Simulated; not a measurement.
# Current across vacuum gaps: V(100) / 4.75 Å vacuum / V(100) and others, part 2 of 2

The current across several gaps between the same faces, first V(100) / 4.75 Å vacuum / V(100).

unnamed code; plane-wave DFT, PBEsol, PAW files; density and current solved under bias between two reservoirs (Landauer), atoms on ideal sites; PAW set soft_1.

So far, I/V at the lowest positive bias, per cell (G₀): step 2 (the sweep at 4.75 Å) 0.140; step 3 (another cell, gap width 6.5 A, plane to plane) 0.0200.

### Step 4. The sweep at 3.25 Å, gap width 3.25 A, plane to plane

The gap changes to 3.25 Å.

e

The cell differs from the one that the last finished run ended in (c 65.890 → 62.640 Å).

input.yaml

```yaml
crystal:
  lattice:
    - [3.026, 0.0, 0.0]
    - [0.0, 3.026, 0.0]
    - [0.0, 0.0, 62.64]
  atoms:
    - { symbol: V, position: [0.0, 0.0, 0.1117496807] }
    - { symbol: V, position: [0.5, 0.5, 0.135903576] }
    - { symbol: V, position: [0.0, 0.0, 0.1600574713] }
    - { symbol: V, position: [0.5, 0.5, 0.1842113665] }
    - { symbol: V, position: [0.0, 0.0, 0.2083652618] }
    - { symbol: V, position: [0.5, 0.5, 0.2325191571] }
    - { symbol: V, position: [0.0, 0.0, 0.2566730524] }
    - { symbol: V, position: [0.5, 0.5, 0.2808269476] }
    - { symbol: V, position: [0.0, 0.0, 0.3049808429] }
    - { symbol: V, position: [0.5, 0.5, 0.3291347382] }
    - { symbol: V, position: [0.0, 0.0, 0.3532886335] }
    - { symbol: V, position: [0.5, 0.5, 0.3774425287] }
    - { symbol: V, position: [0.0, 0.0, 0.401596424] }
    - { symbol: V, position: [0.5, 0.5, 0.4257503193] }
    - { symbol: V, position: [0.0, 0.0, 0.4499042146] }
    - { symbol: V, position: [0.5, 0.5, 0.4740581098] }
    - { symbol: V, position: [0.5, 0.5, 0.5259418902] }
    - { symbol: V, position: [0.0, 0.0, 0.5500957854] }
    - { symbol: V, position: [0.5, 0.5, 0.5742496807] }
    - { symbol: V, position: [0.0, 0.0, 0.598403576] }
    - { symbol: V, position: [0.5, 0.5, 0.6225574713] }
    - { symbol: V, position: [0.0, 0.0, 0.6467113665] }
    - { symbol: V, position: [0.5, 0.5, 0.6708652618] }
    - { symbol: V, position: [0.0, 0.0, 0.6950191571] }
    - { symbol: V, position: [0.5, 0.5, 0.7191730524] }
    - { symbol: V, position: [0.0, 0.0, 0.7433269476] }
    - { symbol: V, position: [0.5, 0.5, 0.7674808429] }
    - { symbol: V, position: [0.0, 0.0, 0.7916347382] }
    - { symbol: V, position: [0.5, 0.5, 0.8157886335] }
    - { symbol: V, position: [0.0, 0.0, 0.8399425287] }
    - { symbol: V, position: [0.5, 0.5, 0.864096424] }
    - { symbol: V, position: [0.0, 0.0, 0.8882503193] }
kpoints:
  mp_grid: { grid: [6, 6, 1] }
hamiltonian:
  xc: pbesol
  pseudopotentials: { kind: paw, paw: { folder: soft_1 }, xc_functional: pbe }
scf:
  occupations: { method: fermi_dirac, width: 0.1 }
  max_iter: 80
output:
  current_voltage:
    leads: [[7, 9], [23, 25]]
    bias: [0.6]
    kmesh: [18, 18]
    de: 0.036
    electrode_ends: [15, 16]
  write_potential: true
  write_density: true
  volumetric_format: npy
```

The run is started by

```console
$ dft run input.yaml --threads 4 --pin off --max-ram 15360MiB --backend cpu --events-out ev --progress --plain --runs-dir out
```

Numbers of over 12 decimals in the logs are rounded to 6 here.

The log of the run:

```text
[...]
Crystal: 32 atoms, lattice volume = 573.574 Å³
Basis set: ecut = 420 eV, 11033 PW (Γ)
Bands: 250, of which v1, the nominal top of the filled ones, is band 208 counted from 1 (207 counted from 0)
Symmetry: 16 space group operations
[...]
k-points: 10 of 36
[...]
k-point 2: bands = [... 204 lower, 11.6225, 11.7064, 11.7231, 11.7561, 11.7581, 11.7633, 11.7676, 11.7780, ... 38 higher]
  k-point 9: bands = [... 204 lower, 11.4080, 11.4080, 11.4530, 11.4530, 11.8316, 11.8316, 11.8838, 11.8838, ... 38 higher]
--- Current–voltage curve ---
[...]
electrodes : end at 29.69 and 32.95 Å
  density    : 483 bands, filled at a thermal energy of 1.000e-1 eV; current at 300 K
[...]
At 0 V the conductance is 4.3576e-5 S, 4.7589e14 S/m².
[key lines of the parts left out:]
SCF converged after 15 iterations
Free energy (F): -92322.988297 eV
Fermi energy:    11.534520 eV
```

Run time: 6.9 min. Hardware: 4 threads of Intel Xeon 6975P-C (Granite Rapids), shared host; peak memory 7.8 GiB; 26 min of CPU time.

Numbers from this step:

- free energy: -92322.9883 eV
- energy at zero smearing: -92322.0667 eV
- Fermi energy: 11.53 eV
- conductance at 0 V: 4.76e14 S/m²
- conductance at 0 V per cell: 0.5624 G₀
- current at 0.6 V: 1.25e-5 A
- voltage drop at 0.6 V: 0.5324 V
- I/V at the lowest positive bias, per cell: 0.2687 G₀

Cell area 9.157 Å². Table of current through one cell, I by bias:

| bias (V) | current through one cell, I (μA) |
| --- | --- |
| 0.000 | 0 |
| 0.600 | 12.5 |

I/V at 0.6 V is 0.2687 G0 per cell, against 0.02002 at 6.5 Å. The conductance at 0 V is 2.1 times that: the 0 V transmission averaged over ±0.3 eV is 0.48; the step from there to 0.27 is the change of the transmission under bias.

By hand for the two widest gaps: β = ln(0.140/0.0200) / (6.5 − 4.75) Å = 1.11 Å⁻¹, and ħ²β²/8m = 0.9525 eV Å² × β² = 1.18 eV.

### Step 5. All levels side by side

Times are for 4 threads of Intel Xeon 6975P-C (Granite Rapids), shared host. The series side by side:

| no. | gap width (A, plane to plane) | I/V at the lowest positive bias, per cell (G₀) | current at 0.6 V (A) | time | memory (GiB) |
| --- | --- | --- | --- | --- | --- |
| 1 | 3.25 | 0.2687 | 1.25e-5 | 6.9 min | 7.8 |
| 2 | 4.75 | 0.1402 | 6.52e-6 | 7.2 min | 8.5 |
| 3 | 6.5 | 0.02002 | 9.31e-7 | 7.7 min | 8.3 |

The runs together. Table of transmission per spin at 0 V, zone mean by energy, zero at the Fermi level:

| energy (eV) | 3.25 | 4.75 | 6.5 |
| --- | --- | --- | --- |
| -0.288 | 0.427 | 0.144 | 0.0477 |
| -0.252 | 0.494 | 0.159 | 0.0532 |
| -0.216 | 0.511 | 0.156 | 0.0537 |
| -0.180 | 0.542 | 0.151 | 0.0472 |
| -0.144 | 0.536 | 0.133 | 0.0219 |
| -0.108 | 0.547 | 0.161 | 0.0263 |
| -0.072 | 0.553 | 0.175 | 0.0309 |
| -0.036 | 0.555 | 0.185 | 0.0449 |
| 0.000 | 0.566 | 0.217 | 0.0308 |
| 0.036 | 0.582 | 0.199 | 0.0545 |
| 0.072 | 0.519 | 0.228 | 0.0478 |
| 0.108 | 0.479 | 0.235 | 0.0440 |
| 0.144 | 0.440 | 0.255 | 0.0409 |
| 0.180 | 0.388 | 0.287 | 0.0393 |
| 0.216 | 0.366 | 0.297 | 0.0606 |
| 0.252 | 0.316 | 0.315 | 0.0506 |
| 0.288 | 0.290 | 0.255 | 0.0572 |

### Step 6. Results

| Item | Value |
| --- | --- |
| I/V at 0.6 V, gap 3.25 Å | 0.2687 G0 per cell |
| I/V at 0.6 V, gap 4.75 Å | 0.1402 G0 per cell |
| I/V at 0.6 V, gap 6.5 Å | 0.02002 G0 per cell |
| decay constant β over all gaps | 0.808 Å⁻¹ |
| decay constant β between the two widest gaps | 1.11 Å⁻¹ |
| apparent barrier ħ²β²/8m from the widest gaps | 1.18 eV |

In words: Between the two widest gaps the current (at 0.6 V) falls by a factor of 3.0 per ångström (β = 1.1 Å⁻¹), an apparent barrier of 1.2 eV. The gaps are counted from plane to plane of nuclei. Over all gaps β is 0.81 Å⁻¹, lower, since the current saturates towards contact (0.27 G0 per cell at 3.25 Å). That is far under a work function; overlap of the surface potentials can't be assumed to explain it, and resonant states of the two faces may carry the current. The conductance at 0 V is 2.1 times I/V at 3.25 Å, 1.4 times I/V at 4.75 Å and 2.0 times I/V at 6.5 Å. At 6.5 Å the 0 V transmission averaged over ±0.3 eV is 0.044; the step from there to 0.020 is the change of the transmission under bias. The decay is taken from the current. At 0.6 V the share of the bias that falls between the cuts in the two leads rises from 89 % at 3.25 Å to 99.1 % at 6.5 Å. On every other k-point the current at 6.5 Å differs by up to 28 % (at 0.6 V), so the mesh isn't converged.

[Logs are printed without paths, hosts, clocks, repeated set-up lines and the standing remarks that a program may print on its own settings, such as how far it seeks lower states.]

[Hosts, paths, dates, database ids (printed as entryN), source tags and the programs' standing remarks are cut or masked in the printed files.]
